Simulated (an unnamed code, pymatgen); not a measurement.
# Powder pattern of Cr3SnP

```cif
data_sample
_cell_length_a 4.18756
_cell_length_b 4.18756
_cell_length_c 4.18756
_cell_angle_alpha 90.0000
_cell_angle_beta 90.0000
_cell_angle_gamma 90.0000
_space_group_name_H-M_alt 'Pm-3m'
_space_group_IT_number 221
loop_
_space_group_symop_operation_xyz
  'x,y,z'
  '-x,-y,-z'
  '-y,x,z'
  'y,-x,-z'
  '-x,-y,z'
  'x,y,-z'
  'y,-x,z'
  '-y,x,-z'
  'x,-y,-z'
  '-x,y,z'
  '-y,-x,-z'
  'y,x,z'
  '-x,y,-z'
  'x,-y,z'
  'y,x,-z'
  '-y,-x,z'
  'z,x,y'
  '-z,-x,-y'
  'z,-y,x'
  '-z,y,-x'
  'z,-x,-y'
  '-z,x,y'
  'z,y,-x'
  '-z,-y,x'
  '-z,x,-y'
  'z,-x,y'
  '-z,-y,-x'
  'z,y,x'
  '-z,-x,y'
  'z,x,-y'
  '-z,y,x'
  'z,-y,-x'
  'y,z,x'
  '-y,-z,-x'
  'x,z,-y'
  '-x,-z,y'
  '-y,z,-x'
  'y,-z,x'
  '-x,z,y'
  'x,-z,-y'
  '-y,-z,x'
  'y,z,-x'
  '-x,-z,-y'
  'x,z,y'
  'y,-z,-x'
  '-y,z,x'
  'x,-z,y'
  '-x,z,-y'
loop_
_atom_site_label
_atom_site_type_symbol
_atom_site_fract_x
_atom_site_fract_y
_atom_site_fract_z
_atom_site_occupancy
  Sn1 Sn 0.000000 0.000000 0.000000 1
  Cr1 Cr 0.500000 0.500000 0.000000 1
  P1 P 0.500000 0.500000 0.500000 1
```

The structure is made up (other elements in a known structure type) and was relaxed with DFT (PBEsol) in that symmetry; it need not be stable.

Q: Which lines appear with Cu Kα (mean) X-rays, λ = 1.54184 Å between 10° and 80°, and how strong are they (lines of intensity 2 or more; no thermal factor)?

| 2θ (°) | d (Å) | I | hkl |
| --- | --- | --- | --- |
| 21.217 | 4.1876 | 4.7 | 100 |
| 30.182 | 2.9611 | 38.7 | 110 |
| 37.189 | 2.4177 | 100.0 | 111 |
| 43.209 | 2.0938 | 73.9 | 200 |
| 48.618 | 1.8727 | 3.1 | 210 |
| 53.609 | 1.7096 | 15.4 | 211 |
| 62.759 | 1.4805 | 44.8 | 220 |
| 71.206 | 1.3242 | 6.8 | 310 |
| 75.263 | 1.2626 | 32.5 | 311 |
| 79.246 | 1.2088 | 14.8 | 222 |

The strongest lines are 111 at 37.19°, 200 at 43.21° and 220 at 62.76°. These are simulated lines (pymatgen; kinematic powder X-ray diffraction, neutral independent atoms without anomalous dispersion, Lorentz-polarisation factor of an unpolarised beam without monochromator). The library's third form-factor coefficient of Sn was corrected from 2.118 to 2.78.

Intensity goes as |F|² × multiplicity × Lorentz-polarisation factor, with F = Σ f exp(−B s²) × Σ exp 2πi(hx + ky + lz) over the elements, s = sin θ/λ (f in electrons):

| hkl | s (Å⁻¹) | Sn: f·T × phase sum | Cr: f·T × phase sum | P: f·T × phase sum | abs F | m | LP | I |
| --- | --- | --- | --- | --- | --- | --- | --- | --- |
| 111 | 0.207 | 39.93 × (1.00) | 18.02 × (3.00) | 10.18 × (-1.00) | 83.8 | 8 | 17.0 | 100.0 |
| 311 | 0.396 | 30.25 × (1.00) | 12.40 × (3.00) | 7.59 × (-1.00) | 59.9 | 24 | 3.6 | 32.5 |
| 110 | 0.169 | 42.18 × (1.00) | 19.37 × (-1.00) | 11.11 × (1.00) | 33.9 | 12 | 26.7 | 38.7 |

For 111, |F| is 80 % of what all atoms in phase would give; for 110 it is 30 %.

Give the powder pattern for neutrons of λ = 1.1545 Å, 2θ from 2° to 115° (the 25 strongest lines; isotropic B of 0.58 Å² (Sn), 1 Å² (Cr) and 1.05 Å² (P)).

```tsv
2θ (°)	d (Å)	I	hkl
15.847	4.1876	5.3	100
22.483	2.9611	50.2	110
27.627	2.4177	53.1	111
32.007	2.0938	100.0	200
35.906	1.8727	3.4	210
39.469	1.7096	32.2	211
45.896	1.4805	94.3	220
48.856	1.3959	1.9	221, 300
51.687	1.3242	18.7	310
54.412	1.2626	39.9	311
57.047	1.2088	39.7	222
62.100	1.1192	25.9	321
66.926	1.0469	21.3	400
71.584	0.9870	14.8	411, 330
73.864	0.9607	21.6	331
76.119	0.9364	65.2	420
80.567	0.8928	7.9	332
84.958	0.8548	52.4	422
89.319	0.8212	20.0	431, 510
91.497	0.8059	19.6	511, 333
98.056	0.7645	11.6	521
102.483	0.7403	19.0	440
106.987	0.7182	10.4	530, 433
109.278	0.7078	23.1	531
111.602	0.6979	42.5	442, 600
```

The strongest lines are 200 at 32.01°, 220 at 45.90° and 420 at 76.12°. These are simulated lines (pymatgen; kinematic powder neutron diffraction, constant wavelength, bound coherent scattering lengths of natural elements, Lorentz factor 1/(sin² θ cos θ), nuclear scattering alone).

Scattering powers: Sn Z = 50, b = 6.225 fm, Cr Z = 24, b = 3.635 fm and P Z = 15, b = 5.13 fm.

Measured cost of the runs behind these results (Cr3SnP), all on 4 threads of Arm Neoverse V1, shared host:

| program | run | level | atoms | k-mesh | cutoff | wall time |
| --- | --- | --- | --- | --- | --- | --- |
| pymatgen | X-ray powder pattern | – | – | – | – | 1.6 s |
| pymatgen | neutron powder pattern | – | – | – | – | 1.6 s |
| unnamed code | cell relaxation | PBEsol, spin-polarised | 5 | 7×7×7 | 420 eV | 17 s |

[Logs are printed without paths, hosts, clocks, repeated set-up lines and the standing remarks that a program may print on its own settings, such as how far it seeks lower states.]

[A formula made up here can match a known compound.]
